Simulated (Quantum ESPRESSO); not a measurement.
# Strain and the band edges of KScSe2 (invented, CuAu-ordered zincblende type)

What does a small strain do to the gap and valleys of KScSe2 (invented, CuAu-ordered zincblende type)? The cell was relaxed beforehand at this level; its volume lies 19.0 % under that of the starting entry.

Method: DFT PBE, scalar-relativistic, plane waves, SG15 norm-conserving pseudopotentials, in Quantum ESPRESSO 7.5.

## Step 1: The starting structure

Symmetry: P-4m2, No. 115, tetragonal system. Conventional cell: a = 4.313 Å, b = 4.313 Å, c = 7.647 Å, α = 90.00°, β = 90.00°, γ = 90.00°. Nearest to K lie 4 Se at 3.21 Å. Nearest to Sc lie 4 Se at 2.59 Å. Se has 2 Sc at 2.59 Å and 2 K at 3.21 Å nearest. Farther neighbours and most contacts between anions are not listed.

## Step 2: Ground state

The self-consistent density of the unstrained cell, on which its band runs build.

File scf.in:

```
&control
   calculation = 'scf'
   prefix = 'x'
   outdir = './tmp'
   pseudo_dir = './pseudo'
   tprnfor = .true.
   tstress = .true.
/
&system
   ibrav = 0
   nat = 4
   ntyp = 3
   ecutwfc = 60.0
   occupations = 'fixed'
   nbnd = 18
/
&electrons
   conv_thr = 1.0d-12
   mixing_beta = 0.7
   electron_maxstep = 100
/
ATOMIC_SPECIES
 K      39.0983  K.upf
 Sc     44.9559  Sc.upf
 Se     78.9710  Se.upf
CELL_PARAMETERS angstrom
     4.312750582    0.000000000    0.000000000
     0.000000000    4.312750582    0.000000000
     0.000000000    0.000000000    7.646644266
ATOMIC_POSITIONS crystal
 K      0.000000000   0.000000000   0.000000000
 Sc     0.500000000   0.500000000   0.500000000
 Se     0.000000000   0.500000000   0.311434223
 Se     0.500000000   0.000000000   0.688565777
K_POINTS automatic
 6 6 4 0 0 0
```

Run with:

```
> OMP_NUM_THREADS=1 mpirun -n 4 pw.x -nk 4 -in scf.in > scf.out
```

Output:

```text
Program PWSCF v.7.5

     This program is part of the open-source Quantum ESPRESSO suite
     for quantum simulation of materials; please cite
         "P. Giannozzi et al., J. Phys.:Condens. Matter 21 395502 (2009);
         "P. Giannozzi et al., J. Phys.:Condens. Matter 29 465901 (2017);
         "P. Giannozzi et al., J. Chem. Phys. 152 154105 (2020);
     in publications or presentations arising from this work. More details at

     Message from routine setup:
[...]
SCF correction compared to forces is large: reduce conv_thr to get better values

     Computing stress (Cartesian axis) and pressure

          total   stress  (Ry/bohr**3)                   (kbar)     P=        0.01
   0.00000006  -0.00000000   0.00000000            0.01       -0.00        0.00
  -0.00000000   0.00000006   0.00000000           -0.00        0.01        0.00
   0.00000000   0.00000000   0.00000012            0.00        0.00        0.02

     Writing all to output data dir ./tmp/x.save/ :
     XML data file, charge density, pseudopotentials, collected wavefunctions

   JOB DONE.
[key lines of the parts left out:]
!    total energy              =    -186.94459782 Ry
convergence has been achieved in  14 iterations
```

Elapsed: 31 s, on 4 MPI ranks of Arm Neoverse V2, shared host; peak memory 0.12 GiB; 2.1 min of CPU time.

This step gave:

- free energy: -2543.5108 eV
- energy per atom: -635.8777 eV
- volume per atom: 35.56 Å³
- pressure: 0.001333 GPa
- gap on the ground-state mesh: 2.277 eV

At this level the gap is 2.28 eV on the k-mesh of the self-consistent run, which can miss the band edges.

## Step 3: Curvature at the band edges

Central differences along 13 directions give the curvature at each extremum. Two step lengths are used, which the caption names.

File bands.in:

```
&control
  verbosity = 'high'
   calculation = 'bands'
   prefix = 'x'
   outdir = './tmp'
   pseudo_dir = './pseudo'
/
&system
  nbnd = 26
   ibrav = 0
   nat = 4
   ntyp = 3
   ecutwfc = 60.0
   occupations = 'fixed'
/
&electrons
  diago_full_acc = .true.
  diago_thr_init = 1.0d-9
   conv_thr = 1.0d-12
   mixing_beta = 0.7
   electron_maxstep = 100
/
ATOMIC_SPECIES
 K      39.0983  K.upf
 Sc     44.9559  Sc.upf
 Se     78.9710  Se.upf
CELL_PARAMETERS angstrom
     4.312750582    0.000000000    0.000000000
     0.000000000    4.312750582    0.000000000
     0.000000000    0.000000000    7.646644266
ATOMIC_POSITIONS crystal
 K      0.000000000   0.000000000   0.000000000
 Sc     0.500000000   0.500000000   0.500000000
 Se     0.000000000   0.500000000   0.311434223
 Se     0.500000000   0.000000000   0.688565777
K_POINTS crystal
 212
  -0.500000000 -0.500000000 -0.500000000 1
  -0.472544177 -0.500000000 -0.500000000 1
  -0.500000000 -0.472544177 -0.500000000 1
  -0.500000000 -0.500000000 -0.451319951 1
  -0.480585801 -0.480585801 -0.500000000 1
  -0.480585801 -0.519414199 -0.500000000 1
  -0.480585801 -0.500000000 -0.465578007 1
  -0.480585801 -0.500000000 -0.534421993 1
      [... 204 more points cut here ...]
```

Run with:

```
> OMP_NUM_THREADS=1 mpirun -n 4 pw.x -nk 4 -in bands.in > bands.out
```

Output:

```text
[banner, memory and clock lines left out]
Program PWSCF v.7.5

     Atomic positions and unit cell read from directory:
     ./tmp/x.save/

     Message from routine setup:
     using ibrav=0 with symmetry is DISCOURAGED, use correct ibrav instead

     G-vector sticks info

     bravais-lattice index     =            0
     lattice parameter (alat)  =       8.1499  a.u.
     unit-cell volume          =     959.7899 (a.u.)^3
     number of atoms/cell      =            4
     number of atomic types    =            3
     number of electrons       =        32.00
[...]
k =-0.4725-0.5000-0.2820 (  7576 PWs)   bands (ev):

[...]
10.3689  10.4123

          k =-0.5000-0.4725-0.2820 (  7576 PWs)   bands (ev):

[...]
10.3689  10.4123

          k =-0.5000-0.5000-0.2545 (  7588 PWs)   bands (ev):

[...]
10.4224  10.4224

     [... levels at further points cut ...]
          k =-0.4683-0.5317-0.0317 (  7527 PWs)   bands (ev):

[...]
-7.9899  -7.9852   0.4103   0.9784   1.3245   1.9692   1.9764   2.4689
     4.9888   5.0010   5.6218   5.9563   6.1512   7.6128   8.3448   8.3512
    10.6347  10.9447

     XML data file, pseudopotentials, collected wavefunctions
```

Elapsed: 3 min, on 4 MPI ranks; peak memory 0.08 GiB; 12 min of CPU time.

Numbers from this step:

| Quantity | Value |
| --- | --- |
| gap | 2.277 eV |
| least direct gap at the extrema | 2.509 eV |

Principal masses from central differences at 0.008 and 0.03 1/Å; none where several bands meet, where no mass tensor could be fitted or where the gap at the point is too small for a parabola; 0.04 and 0.08 1/Å away from Γ, extrapolated to zero step, since the plane-wave count jumps with k. Band extrema:

| band | point | k1 | k2 | k3 | valleys in the zone | degeneracy | E - E_VBM (eV) | direct gap there (eV) | m1 (m_e) | m2 (m_e) | m3 (m_e) | DOS mass of one valley (m_e) | conductivity mass (m_e) | non-parabolicity (1/eV) |
| --- | --- | --- | --- | --- | --- | --- | --- | --- | --- | --- | --- | --- | --- | --- |
| conduction | A | -0.5 | -0.5 | -0.5 | 1 | 2 | 2.277 | 2.792 | - | - | - | - | - | - |
| conduction | Z | 0 | 0 | -0.5 | 1 | 1 | 2.62 | 2.634 | 3.1 | 3.1 | 4.85 | 3.6 | 3.52 | - |
| valence | Γ | 0 | 0 | 0 | 1 | 2 | 0 | 2.708 | - | - | - | - | - | - |
| valence | M | -0.5 | -0.5 | 0 | 1 | 1 | -0.23 | 2.509 | 0.972 | 24.7 | 24.7 | 8.4 | 2.7 | - |

The refined gap is 2.277 eV, within a few meV of the value on the ground-state mesh.

## Step 4: Ground state of the strained cell: uniform, +1 %

Uniform scaling of the cell gives the volume potentials and the stiffness against it.

The cell differs from the one that the last finished run ended in (a 4.313 → 4.356 Å, b 4.313 → 4.356 Å, c 7.647 → 7.723 Å).

File relax.in:

```
&control
   calculation = 'relax'
   prefix = 'x'
   outdir = './tmp'
   pseudo_dir = './pseudo'
   tprnfor = .true.
   tstress = .true.
   forc_conv_thr = 1.5d-04
   etot_conv_thr = 1.0d-06
   nstep = 40
/
&system
   ibrav = 0
   nat = 4
   ntyp = 3
   ecutwfc = 60.0
   occupations = 'fixed'
   nbnd = 18
/
&electrons
   conv_thr = 1.0d-10
   mixing_beta = 0.7
   electron_maxstep = 100
/
&ions
/
ATOMIC_SPECIES
 K      39.0983  K.upf
 Sc     44.9559  Sc.upf
 Se     78.9710  Se.upf
CELL_PARAMETERS angstrom
     4.355878088    0.000000000    0.000000000
     0.000000000    4.355878088    0.000000000
     0.000000000    0.000000000    7.723110709
ATOMIC_POSITIONS crystal
 K      0.000000000   0.000000000   0.000000000
 Sc     0.500000000   0.500000000   0.500000000
 Se     0.000000000   0.500000000   0.311434223
 Se     0.500000000   0.000000000   0.688565777
K_POINTS automatic
 4 4 4 0 0 0
```

Run with:

```
> OMP_NUM_THREADS=1 mpirun -n 4 pw.x -nk 4 -in relax.in > relax.out
```

Output:

```text
[banner, memory and clock lines left out]
Program PWSCF v.7.5

     Message from routine setup:
     using ibrav=0 with symmetry is DISCOURAGED, use correct ibrav instead

     G-vector sticks info

     bravais-lattice index     =            0
     lattice parameter (alat)  =       8.2314  a.u.
     unit-cell volume          =     988.8725 (a.u.)^3
     number of atoms/cell      =            4
     number of atomic types    =            3
     number of electrons       =        32.00
[...]
bfgs converged in   7 scf cycles and   6 bfgs steps
     (criteria: energy <  1.0E-06 Ry, force <  1.5E-04 Ry/Bohr)

     End of BFGS Geometry Optimization

     Final energy             =    -186.9437074135 Ry

     File ./tmp/x.bfgs deleted, as requested
Begin final coordinates

ATOMIC_POSITIONS (crystal)
[...]
Se               0.0000000000        0.5000000000        0.3141005064
Se               0.5000000000        0.0000000000        0.6858994936
End final coordinates

     XML data file, charge density, pseudopotentials, collected wavefunctions
[key lines of the parts left out:]
!    total energy              =    -186.94370741 Ry
convergence has been achieved in   3 iterations
```

It took 74 s on 4 MPI ranks; peak memory 0.14 GiB; 4.9 min of CPU time.

Step by step:

| step | energy less that of the first step (eV) | largest force (eV/Å) |
| --- | --- | --- |
| 1 | 0.0000 | 0.1324 |
| 2 | -0.0007 | 0.1149 |
| 3 | -0.0013 | 0.0956 |
| 4 | -0.0020 | 0.0667 |
| 5 | -0.0026 | 0.0233 |
| 6 | -0.0027 | 0.0000 |
| 7 | -0.0027 | 0.0000 |

The atoms that moved most (Å):

| atom | dx | dy | dz | length |
| --- | --- | --- | --- | --- |
| Se3 | 0.000 | 0.000 | 0.021 | 0.021 |
| Se4 | 0.000 | 0.000 | -0.021 | 0.021 |

The relaxed structure:

```cif
data_structure
_symmetry_space_group_name_H-M 'P 1'
_symmetry_Int_Tables_number 1
_cell_length_a 4.3559
_cell_length_b 4.3559
_cell_length_c 7.7231
_cell_angle_alpha 90.000
_cell_angle_beta 90.000
_cell_angle_gamma 90.000
_cell_volume 146.54
loop_
_atom_site_label
_atom_site_type_symbol
_atom_site_fract_x
_atom_site_fract_y
_atom_site_fract_z
_atom_site_occupancy
K1 K 0.00000 0.00000 0.00000 1
Sc2 Sc 0.50000 0.50000 0.50000 1
Se3 Se 0.00000 0.50000 0.31410 1
Se4 Se 0.50000 0.00000 0.68590 1
```

A gap read on the k-mesh alone can miss the band edges.

## Step 5: Strained cell: uniform, +1 %

The levels at the band extrema in this cell.

File bands.in:

```
&control
  verbosity = 'high'
   calculation = 'bands'
   prefix = 'x'
   outdir = './tmp'
   pseudo_dir = './pseudo'
/
&system
  nbnd = 24
   ibrav = 0
   nat = 4
   ntyp = 3
   ecutwfc = 60.0
   occupations = 'fixed'
/
&electrons
  diago_full_acc = .true.
  diago_thr_init = 1.0d-9
   conv_thr = 1.0d-10
   mixing_beta = 0.7
   electron_maxstep = 100
/
ATOMIC_SPECIES
 K      39.0983  K.upf
 Sc     44.9559  Sc.upf
 Se     78.9710  Se.upf
CELL_PARAMETERS angstrom
     4.355878088    0.000000000    0.000000000
     0.000000000    4.355878088    0.000000000
     0.000000000    0.000000000    7.723110709
ATOMIC_POSITIONS crystal
 K      0.000000000   0.000000000   0.000000000
 Sc     0.500000000   0.500000000   0.500000000
 Se     0.000000000   0.500000000   0.314100506
 Se     0.500000000   0.000000000   0.685899494
K_POINTS crystal
 3
   0.500000000  0.500000000  0.500000000 1
   0.000000000  0.000000000  0.500000000 1
   0.000000000  0.000000000  0.000000000 1
```

Run with:

```
> OMP_NUM_THREADS=1 mpirun -n 4 pw.x -nk 4 -in bands.in > bands.out
```

Output:

```text
[banner, memory and clock lines left out]
Program PWSCF v.7.5

     Atomic positions and unit cell read from directory:
     ./tmp/x.save/

     Message from routine setup:
     using ibrav=0 with symmetry is DISCOURAGED, use correct ibrav instead

     Message from routine divide_et_impera:
     suboptimal parallelization: some nodes have no k-points

     G-vector sticks info

     bravais-lattice index     =            0
     lattice parameter (alat)  =       8.2314  a.u.
     unit-cell volume          =     988.8725 (a.u.)^3
     number of atoms/cell      =            4
[...]
k = 0.5000 0.5000 0.2820 (  7800 PWs)   bands (ev):

   -46.5296 -26.9570 -25.1888 -25.0980 -25.0980 -10.5738 -10.5738 -10.3860
    -8.1745  -8.1745   0.2904   0.9678   1.0527   1.8048   1.8048   2.0444
     4.7733   4.7733   5.3589   5.4927   6.1072   8.0163   8.2136   8.2136

          k = 0.0000 0.0000 0.2820 (  7788 PWs)   bands (ev):

[...]
k = 0.0000 0.0000 0.0000 (  7743 PWs)   bands (ev):

[...]
-8.6276  -8.1832   0.5396   1.2594   1.2594   1.3607   2.5103   2.5103
     5.1578   5.2837   5.3501   6.0170   6.9329   6.9329   7.7376   8.2049

     XML data file, pseudopotentials, collected wavefunctions
```

Wall time 4.1 s (4 MPI ranks); peak memory 0.14 GiB.

From the highest filled level of the list; bands 1 to 16 are filled. Levels at the listed points:

| k1 | k2 | k3 | band 14 (eV) | band 15 (eV) | band 16 (eV) | band 17 (eV) | band 18 (eV) | band 19 (eV) |
| --- | --- | --- | --- | --- | --- | --- | --- | --- |
| 0.5 | 0.5 | 0.5 | -0.7055 | -0.7055 | -0.4659 | 2.263 | 2.263 | 2.849 |
| 0 | 0 | 0.5 | -1.248 | -0.0113 | -0.0113 | 2.588 | 2.841 | 3.087 |
| 0 | 0 | 0 | -1.15 | 0 | 0 | 2.647 | 2.773 | 2.84 |

## Step 6: Ground state of the strained cell: uniform, -1 %

The opposite sign, so that central differences cancel the even orders.

The cell differs from the one that the last finished run ended in (a 4.356 → 4.270 Å, b 4.356 → 4.270 Å, c 7.723 → 7.570 Å).

relax.in: that of step 4 with these lines changed.

```diff
@@ -31,5 +31,5 @@
 CELL_PARAMETERS angstrom
-     4.355878088    0.000000000    0.000000000
-     0.000000000    4.355878088    0.000000000
-     0.000000000    0.000000000    7.723110709
+     4.269623076    0.000000000    0.000000000
+     0.000000000    4.269623076    0.000000000
+     0.000000000    0.000000000    7.570177823
 ATOMIC_POSITIONS crystal
```

Run with:

```
> OMP_NUM_THREADS=1 mpirun -n 4 pw.x -nk 4 -in relax.in > relax.out
```

Output:

```text
[banner, memory and clock lines left out]
Program PWSCF v.7.5

     Message from routine setup:
     using ibrav=0 with symmetry is DISCOURAGED, use correct ibrav instead

     G-vector sticks info

     bravais-lattice index     =            0
     lattice parameter (alat)  =       8.0684  a.u.
     unit-cell volume          =     931.2832 (a.u.)^3
     number of atoms/cell      =            4
     number of atomic types    =            3
     number of electrons       =        32.00
[...]
bfgs converged in   6 scf cycles and   5 bfgs steps
     (criteria: energy <  1.0E-06 Ry, force <  1.5E-04 Ry/Bohr)

     End of BFGS Geometry Optimization

     Final energy             =    -186.9436296079 Ry

     File ./tmp/x.bfgs deleted, as requested
Begin final coordinates

ATOMIC_POSITIONS (crystal)
[...]
Se               0.0000000000        0.5000000000        0.3088047067
Se               0.5000000000        0.0000000000        0.6911952933
End final coordinates

     XML data file, charge density, pseudopotentials, collected wavefunctions
[key lines of the parts left out:]
!    total energy              =    -186.94362961 Ry
convergence has been achieved in   6 iterations
```

Run time: 56 s. Hardware: 4 MPI ranks; peak memory 0.14 GiB.

Relaxation path:

| step | energy less that of the first step (eV) | largest force (eV/Å) |
| --- | --- | --- |
| 1 | 0.0000 | 0.1465 |
| 2 | -0.0008 | 0.1243 |
| 3 | -0.0016 | 0.0999 |
| 4 | -0.0024 | 0.0633 |
| 5 | -0.0029 | 0.0083 |
| 6 | -0.0029 | 0.0000 |

The atoms that moved most (Å):

| atom | dx | dy | dz | length |
| --- | --- | --- | --- | --- |
| Se4 | 0.000 | 0.000 | 0.020 | 0.020 |
| Se3 | 0.000 | 0.000 | -0.020 | 0.020 |

Final coordinates:

```cif
data_structure
_symmetry_space_group_name_H-M 'P 1'
_symmetry_Int_Tables_number 1
_cell_length_a 4.2696
_cell_length_b 4.2696
_cell_length_c 7.5702
_cell_angle_alpha 90.000
_cell_angle_beta 90.000
_cell_angle_gamma 90.000
_cell_volume 138.00
loop_
_atom_site_label
_atom_site_type_symbol
_atom_site_fract_x
_atom_site_fract_y
_atom_site_fract_z
_atom_site_occupancy
K1 K 0.00000 0.00000 0.00000 1
Sc2 Sc 0.50000 0.50000 0.50000 1
Se3 Se 0.00000 0.50000 0.30880 1
Se4 Se 0.50000 0.00000 0.69120 1
```

The relaxation ends 0.7 meV an atom lower, with a largest force of 1.0e-5 eV/Å.

## Step 7: Strained cell: uniform, -1 %

bands.in: that of step 5 with these lines changed.

```diff
@@ -27,5 +27,5 @@
 CELL_PARAMETERS angstrom
-     4.355878088    0.000000000    0.000000000
-     0.000000000    4.355878088    0.000000000
-     0.000000000    0.000000000    7.723110709
+     4.269623076    0.000000000    0.000000000
+     0.000000000    4.269623076    0.000000000
+     0.000000000    0.000000000    7.570177823
 ATOMIC_POSITIONS crystal
@@ -33,4 +33,4 @@
  Sc     0.500000000   0.500000000   0.500000000
- Se     0.000000000   0.500000000   0.314100506
- Se     0.500000000   0.000000000   0.685899494
+ Se     0.000000000   0.500000000   0.308804707
+ Se     0.500000000   0.000000000   0.691195293
 K_POINTS crystal
```

Run with:

```
> OMP_NUM_THREADS=1 mpirun -n 4 pw.x -nk 4 -in bands.in > bands.out
```

Output:

```text
[banner, memory and clock lines left out]
Program PWSCF v.7.5

     Atomic positions and unit cell read from directory:
     ./tmp/x.save/

     Message from routine setup:
     using ibrav=0 with symmetry is DISCOURAGED, use correct ibrav instead

     Message from routine divide_et_impera:
     suboptimal parallelization: some nodes have no k-points

     G-vector sticks info

     bravais-lattice index     =            0
     lattice parameter (alat)  =       8.0684  a.u.
     unit-cell volume          =     931.2832 (a.u.)^3
     number of atoms/cell      =            4
[...]
k = 0.5000 0.5000 0.2820 (  7296 PWs)   bands (ev):

   -45.9827 -26.3519 -24.6479 -24.5744 -24.5744 -10.0113 -10.0113  -9.8079
    -7.7818  -7.7818   0.6625   1.2872   1.4194   2.1835   2.1835   2.3508
     5.2064   5.2064   5.9303   5.9833   6.6116   8.5705   8.7615   8.7615

          k = 0.0000 0.0000 0.2820 (  7252 PWs)   bands (ev):

[...]
k = 0.0000 0.0000 0.0000 (  7299 PWs)   bands (ev):

[...]
-8.3032  -7.7763   0.8337   1.6673   1.6673   1.7297   2.9175   2.9175
     5.6746   5.8120   5.8648   6.3657   7.4964   7.4964   8.3764   8.6924

     XML data file, pseudopotentials, collected wavefunctions
```

It took 3.3 s on 4 MPI ranks; peak memory 0.14 GiB; 13 s of CPU time.

From the highest filled level of the list; bands 1 to 16 are filled. Levels at the listed points:

| k1 | k2 | k3 | band 14 (eV) | band 15 (eV) | band 16 (eV) | band 17 (eV) | band 18 (eV) | band 19 (eV) |
| --- | --- | --- | --- | --- | --- | --- | --- | --- |
| 0.5 | 0.5 | 0.5 | -0.734 | -0.734 | -0.5667 | 2.289 | 2.289 | 3.013 |
| 0 | 0 | 0.5 | -1.244 | -0.0177 | -0.0177 | 2.649 | 2.948 | 3.161 |
| 0 | 0 | 0 | -1.188 | 0 | 0 | 2.757 | 2.894 | 2.947 |

[end of part 1 of 3]

[Launcher and loader lines and one remark on files are left out of these logs.]

[Logs are printed without paths, hosts, clocks, repeated set-up lines and the standing remarks that a program may print on its own settings, such as how far it seeks lower states.]

[Hosts, paths, dates, database ids (printed as entryN), source tags and the programs' standing remarks are cut or masked in the printed files.]
